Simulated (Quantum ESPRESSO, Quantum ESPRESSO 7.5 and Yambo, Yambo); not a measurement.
## How the form of the self-energy moves the gap of HfS2 (1T monolayer)

Wanted: the gap of HfS2 (1T monolayer) under several approximations, with cost.

Main program and level: Quantum ESPRESSO 7.5 and Yambo 5.3.0; PBE and many-body steps on it, plane waves.

**1. Starting point**

The cell holds 3 atoms: 1 Hf and 2 S. Cell: a = 3.650 Å, b = 3.650 Å, c = 16.000 Å, α = 90.0°, β = 90.0°, γ = 120.0°. Vacuum lies along c.

The structure was relaxed with PBE. The runs that relaxed it are not among those shown. Spin-orbit coupling is left out unless a step names it.

**2. Empty states on the mesh, 6×6×1 mesh, 369 bands**

This step: Quantum ESPRESSO 7.5; DFT, PBE, plane waves, norm-conserving pseudopotentials.

The sums over transitions need many empty states on a uniform mesh; this step solves for them.

Contents of pw.in:

```
&control
  calculation = 'nscf'
  prefix = 'x'
  outdir = 'o'
  pseudo_dir = 'pseudo'
/
&system
  ibrav = 0
  nat = 3
  ntyp = 2
  ecutwfc = 50.0
  nbnd = 369
  force_symmorphic = .true.
/
&electrons
  conv_thr = 1e-9
  electron_maxstep = 80
  diago_full_acc = .true.
  diago_thr_init = 5e-6
/
ATOMIC_SPECIES
  Hf 178.49 Hf.upf
  S 32.06 S.upf
CELL_PARAMETERS angstrom
  3.6503445249 -0.0000000002 0.0000000000
  -1.8251722622 3.1612910912 0.0000000000
  0.0000000000 0.0000000000 16.0000000000
ATOMIC_POSITIONS crystal
  Hf 0.0000000000 0.0000000000 0.5000000000
  S 0.3333333333 0.6666666667 0.5903232012
  S 0.6666666667 0.3333333333 0.4096767988
K_POINTS automatic
  6 6 1 0 0 0
```

Command:

```sh
$ OMP_NUM_THREADS=1 mpirun -n 8 pw.x -nk 4 -in pw.in > pw.out
```

What it wrote:

```text
Program PWSCF v.7.5 starts

     This program is part of the open-source Quantum ESPRESSO suite
     for quantum simulation of materials; please cite
         "P. Giannozzi et al., J. Phys.:Condens. Matter 21 395502 (2009);
         "P. Giannozzi et al., J. Phys.:Condens. Matter 29 465901 (2017);
         "P. Giannozzi et al., J. Chem. Phys. 152 154105 (2020);
     in publications or presentations arising from this work. More details at

     Atomic positions and unit cell read from directory:
     o/x.save/

     Message from routine setup:
[...]
88.8704

          k = 0.0000 0.3849 0.0000 (  7430 PWs)   bands (ev):

[...]
26.8067  27.5049  27.5759  27.7129  27.9133  28.4380  28.8739  29.1191
     [... 35 further rows ...]
    87.4840  87.6784  87.7022  87.7081  87.9098  88.0235  88.0359  88.3192
    88.4058

          k =-0.0000-0.5774 0.0000 (  7426 PWs)   bands (ev):

     [... further k-points ...]

     highest occupied, lowest unoccupied level (ev):    -1.4963   -0.1634

     XML data file, pseudopotentials, collected wavefunctions

=------------------------------------------------------------------------------=
   JOB DONE.
=------------------------------------------------------------------------------=
```

Wall time 49 s (8 MPI ranks of Arm Neoverse V1, shared host); peak memory 1.5 GiB.

This step gave:

| Quantity | Value |
| --- | --- |
| gap | 1.333 eV |
| k of the valence top | 0, 0, 0 |
| k of the conduction bottom | 0, -0.5, 0 |
| least direct gap | 2.101 eV |
| k points computed | 7 |
| lowest point of the top converged band, above the valence top | 88.6349 eV |

On this mesh the gap is 1.333 eV.

The density comes from a self-consistent run that is not shown.

**3. Conversion and set-up**

This step: Yambo 5.3.0; conversion and set-up on PBE, plane waves, norm-conserving pseudopotentials.

The states are converted to the many-body program's format and the q mesh is built.

Command:

```sh
$ (cd o/x.save; p2y > p2y.log; mv SAVE ../..); yambo > setup.log
```

What it wrote:

```text
 Yambo, version 5.3.0

 [02] CORE Variables Setup
 =========================

  [02.01] Unit cells
  ==================

  Cell kind             :  HCP
  Atoms in the cell     :  Hf  S
  number of Hf atoms    :  1
  number of S  atoms    :  2

  List of atomic masses
  Mass of Hf    :  178.4900
  Mass of S     :  32.06000

  List of atomic coordinates    : [cc]
  Hf1       :   0.00000   0.00000  15.11781  order 1
  S1       : -0.29953E-10   3.9826       17.849      order 2
  S2       :   3.44908   1.99132  12.38683  order 3

[...]
BZ  Q-points                                      :   36

 K/Q-points units:
 rlu = crystal or reduced units; cc = cartesian coordinates; iku = interal k-units

 Q [1]          [rlu]:  0.000000  0.000000  0.000000
 Q [2]          [rlu]:  0.92093E-17  0.16667       0.0000
 Q [3]          [rlu]:  0.18419E-16  0.33333       0.0000
 Q [4]          [rlu]: -0.27628E-16 -0.50000       0.0000
 Q [5]          [rlu]:  0.166667  0.166667  0.000000
 Q [6]          [rlu]:  0.166667  0.333333  0.000000
 Q [7]          [rlu]:  0.333333  0.333333  0.000000

  [03.01] X indexes
  =================

   [03.01.01] Sigma indexes
   ========================

 [06] Game Over & Game summary
```

**4. G0W0, Godby-Needs plasmon pole**

Now the one-shot GW correction: screening in the RPA, then the self-energy of the levels asked for.

This step: G0W0 on PBE, plane waves, norm-conserving pseudopotentials.

Contents of gw2.in:

```
HF_and_locXC
gw0
dyson
ppa
em1d
rim_cut
rim_w
RandQpts= 3000000
RandGvec= 100 RL
CUTGeo= "slab z"
RandGvecW= 9 RL
EXXRLvcs= 50 Ry
VXCRLvcs= 200 Ry
Chimod= "HARTREE"
% BndsRnXp
 1 | 178 |
%
NGsBlkXp= 10.5 Ry
% LongDrXp
 1 | 1 | 0 |
%
% GbndRnge
 1 | 178 |
%
DysSolver= "n"
ExtendOut
PPAPntXp= 27.21138 eV
% QPkrange
 1 | 1 | 11 | 14 |
 4 | 4 | 11 | 14 |
%
```

Command:

```sh
$ OMP_NUM_THREADS=1 mpirun -n 8 yambo -F gw2.in -J gw2 -C gw2 > gw2.log
```

What it wrote:

```text
 Yambo, version 5.3.0

 [02] CORE Variables Setup
 =========================

  [... cell, symmetries and grids as in the set-up ...]

  [02.05] Energies & Occupations
  ==============================

  [X] === General ===
  [X] Electronic Temperature                        :  0.000000  0.000000 [eV K]
  [X] Bosonic    Temperature                        :  0.000000  0.000000 [eV K]
  [X] Finite Temperature mode                       : no
  [X] El. density                                   :  0.12998E+24 [cm-3]
  [X] Fermi Level                                   : -1.496327 [eV]

  [X] === Gaps and Widths ===
  [X] Conduction Band Min                           :  1.332934 [eV]
  [X] Valence Band Max                              :  0.000000 [eV]
  [X] Filled Bands                                  :  12
  [X] Empty Bands                                   :    13   369
  [X] Direct Gap                                    :  2.101190 [eV]
  [X] Direct Gap localized at k                     :  1
  [X] Indirect Gap                                  :  1.332934 [eV]
  [X] Indirect Gap between kpts                     :   1   4
  [X] Last valence band width                       :  1.727532 [eV]
  [X] 1st conduction band width                     :  1.477326 [eV]

 [03] Transferred momenta grid and indexing
 ==========================================

 IBZ Q-points                                      :   7
 BZ  Q-points                                      :   36

 K/Q-points units:
 rlu = crystal or reduced units; cc = cartesian coordinates; iku = interal k-units

 Q [1]          [rlu]:  0.000000  0.000000  0.000000
 Q [2]          [rlu]:  0.92093E-17  0.16667       0.0000
 Q [3]          [rlu]:  0.18419E-16  0.33333       0.0000
 Q [4]          [rlu]: -0.27628E-16 -0.50000       0.0000
 Q [5]          [rlu]:  0.166667  0.166667  0.000000
 Q [6]          [rlu]:  0.166667  0.333333  0.000000
 Q [7]          [rlu]:  0.333333  0.333333  0.000000

 [04] Coloumb potential Random Integration (RIM)
 ===============================================

 Performing RIM of v_slab

  [04.01] RIM initialization
  ==========================

  * Diagonal components only detected *

  8 x (sBL volume)        :  0.044240 [a.u.]
  sBZ random points       :  3000000
  Points outside the sBZ  :  24000829
  RL volume               :  0.199079 [a.u.]
  Integrated volume       :  0.199072 [a.u.]

  [04.02] RIM integrals
  =====================

  Gamma point sphere radius             :  0.041160 [a.u.]
  Points outside the sphere             :  2398884
  [Int_sBZ(q=0) 1/q^2]*(Vol_sBZ)^(-1/3) =:  7.559467
                                 should be <:  7.795600

  Summary of Coulomb integrals for non-metallic bands |Q|[au] RIM/Bare

  Q [1] 0.100000E-4 0.969710 * Q [2] 0.175293 1.032737
  Q [5] 0.303617 1.033899 * Q [3] 0.350587 1.028995
  Q [6] 0.463782 1.019143 * Q [4] 0.525880 1.015250
  Q [7] 0.607234 1.011641
  Non-periodic chartesian directions : none
  Optical renormalization            :  30.23562 [au]
  Polarizability dimension           : length

 [05] Coloumb potential CutOffslab
 =================================

 Cut directionsZ
 Slab Cutoff:Z
 Symmetry test passed : yes

 [WARNING] [Xp] User bands 1-178 break level degeneracy

 [06] Dipoles
 ============

  [06.01] Setup: observables and procedures
  =========================================

  [WARNING] [x,Vnl] slows the Dipoles computation. To neglect it rename the ns.kb_pp file

 [07] Dynamic Dielectric Matrix (PPA)
 ====================================

 [SLK-Inversion]  Pools        :  2
 [SLK-Inversion]  BLACS grid   :  2  2

 [WR./gw2//ndb.pp]---------------------------------------------------------------
  Brillouin Zone Q/K grids (IBZ/BZ)                :    7   36    7   36
  RL vectors                                       :   9439 [WF]
  Coulomb cutoff potential                         : slab z
  Electronic Temperature                           :  0.000000 [K]
  Bosonic    Temperature                           :  0.000000 [K]
[...]
RL vectors in the sum                            :   9439
  [r,Vnl] included                                 : yes
  Field direction                                  :  0.707107E-5  0.707107E-5   0.00000
  BZ energy Double Grid                            : no
  BZ energy DbGd points                            : 0
  BZ Q point size factor                           : -1.000000
  X Optical Averaged directions                    : none

 [08] Local Exchange-Correlation + Non-Local Fock
 ================================================

 [VXC] Plane waves :   59441
 [EXS] Plane waves :   7467

 QP @ state[ 1 ] K range:  1  1
 QP @ state[ 1 ] b range:  11  14
 QP @ state[ 2 ] K range:   4   4
 QP @ state[ 2 ] b range:  11  14

 [xc] Functional : Perdew, Burke & Ernzerhof(X)+Perdew, Burke & Ernzerhof(C)
 [xc] LIBXC used to calculate xc functional
  PP Number of Atomic Species                      :  2
  NLCC RL compoments                               :   59441
  PP Number of Atomic Species                      :  2
  NLCC RL compoments                               :   59441

 [xc] E_xc :  -10.51400 [Ha]
      E_xc :  -21.02800 [Ry]

  Local XC kind (lXC) : Perdew, Burke & Ernzerhof(X)+Perdew, Burke & Ernzerhof(C)
  Non-Local XC kind (nlXC) : Hartree-Fock

  Corrections @ K [1] :  [eV]
 <11|nlXC|11> = -16.01744  0.19564E-17 <11|lXC|11> = -13.59103  0.70806E-16
 <12|nlXC|12> = -16.01744  0.34821E-17 <12|lXC|12> = -13.59103 -0.94408E-16
 <13|nlXC|13> = -7.920624 -0.24395E-17 <13|lXC|13> = -13.30903  0.68717E-33
 <14|nlXC|14> = -7.920612 -0.17915E-17 <14|lXC|14> = -13.30903  0.75527E-15

  Corrections @ K [4] :  [eV]
 <11|nlXC|11> = -15.81068 -0.17136E-16 <11|lXC|11> = -12.60745  0.94408E-16
 <12|nlXC|12> = -16.18620 -0.43198E-17 <12|lXC|12> = -13.17997  0.47204E-16
 <13|nlXC|13> = -7.897412  0.19633E-18 <13|lXC|13> = -12.36546  0.14161E-15
 <14|nlXC|14> = -7.929120  0.52976E-19 <14|lXC|14> = -14.59204  0.23602E-16

 [09] Dyson equation: Newton solver
 ==================================

  [09.01] RIM-W interpolation
  ===========================

  [WARNING] RIM-W works only for 2D semiconductors with slab cutoff
  Found compatible q grid: 2D
  q_min[ 1 ]:  0.16667      0.54922E-11   0.0000     [rlu]
   0.166667  0.083333  0.000000 [iku]
  q_min[ 2 ]:  0.93501E-11  0.16667       0.0000     [rlu]
   0.19894E-10  0.16667       0.0000     [iku]
  G-vectors :   9
  G-vectors loaded:   63
  Number of interpolated frequencies:  2

  Evaluating coefficients q = 0
  Evaluating coefficients q = 0

  [09.02] RIM-W integrals
  =======================

  8 x (sBL volume)        :  0.044240 [a.u.]
  sBZ random points       :  3000000
  Points outside the sBZ  :  24000829
  RL volume               :  0.199079 [a.u.]
  Integrated volume       :  0.199072 [a.u.]

  [09.03] RIM integrals
  =====================

  Comparison between head Wc = W - v averages: < Wc > [au] RIM-W/RIM

   < -Wc [Q = 1] > 0.316722E-1 0.367833E-4 * < -Wc [Q = 2] > 0.004668 0.004483
   < -Wc [Q = 3] > 0.841157E-3 0.824364E-3 * < -Wc [Q = 4] > 0.288962E-3 0.285991E-3
   < -Wc [Q = 5] > 0.001224 0.001194 * < -Wc [Q = 6] > 0.405580E-3 0.400883E-3
   < -Wc [Q = 7] > 0.196062E-3 0.194710E-3

  Comparison between head Wc = W - v averages: < Wc > [au] RIM-W/RIM

   < -Wc [G = 1,G`=0] > 0.316722E-1 0.367833E-4 * < -Wc [G = 2,G`=0] >-0.002128 0.000000
   < -Wc [G = 3,G`=0] >-0.002128 0.000000 * < -Wc [G = 4,G`=0] > 0.506618E-4  0.00000
   < -Wc [G = 5,G`=0] > 0.506420E-4  0.00000 * < -Wc [G = 6,G`=0] > 0.114696E-3  0.00000
   < -Wc [G = 7,G`=0] > 0.114731E-3  0.00000 * < -Wc [G = 8,G`=0] >-0.331331E-4  0.00000
   < -Wc [G = 9,G`=0] >-0.331393E-4  0.00000

 [10] G0W0 (W PPA)
 =================

 [  GW  ] Bands range     :    1  178
 [GW/PPA] G damping       :  0.100000 [eV]

 QP @ state[ 1 ] K range:  1  1
 QP @ state[ 1 ] b range:  11  14
 QP @ state[ 2 ] K range:   4   4
 QP @ state[ 2 ] b range:  11  14

  Sc/G bands                                       :    1  178
  Sc/G damping                                     :  0.100000 ev
  Sc bands terminator                              : no
  Sx RL components                                 :   7467

  QP @ state[ 1 ] K range                          :  1  1
  QP @ state[ 1 ] b range                          :  11  14
  QP @ state[ 2 ] K range                          :   4   4
  QP @ state[ 2 ] b range                          :  11  14
  GF energies kind                                 : Perdew, Burke & Ernzerhof(X)+Perdew, Burke & Ernzerhof(C)
  GF WF`s kind                                     : Perdew, Burke & Ernzerhof(X)+Perdew, Burke & Ernzerhof(C)
  Xs energies kind                                 : Perdew, Burke & Ernzerhof(X)+Perdew, Burke & Ernzerhof(C)
  Xs WF`s kind                                     : Perdew, Burke & Ernzerhof(X)+Perdew, Burke & Ernzerhof(C)

 [14] Game Over & Game summary
```

This step gave:

- G0W0 gap on the points computed: 2.970 eV
- starting gap on the mesh: 1.333 eV
- k of the valence top: 0, 0, 0
- k of the conduction bottom: 0, -0.5, 0
- least direct G0W0 gap on the computed points: 3.969 eV
- Z at the valence top: 0.7562
- Z at the conduction bottom: 0.7718

The gap on the mesh goes from 1.33 eV to 2.97 eV, a correction of +1.64 eV.

(Continued in part 2 of 2.)

[Paths, hosts, dates, memory and timing lines, banners, echoed tables and standing remarks are left out of the program output.]

[Logs are printed without paths, hosts, clocks, repeated set-up lines and the standing remarks that a program may print on its own settings, such as how far it seeks lower states.]

[Runs of the session that timed out or met a known fault of the program may be left out.]

[Hosts, paths, dates, database ids (printed as entryN), source tags and the programs' standing remarks are cut or masked in the printed files.]
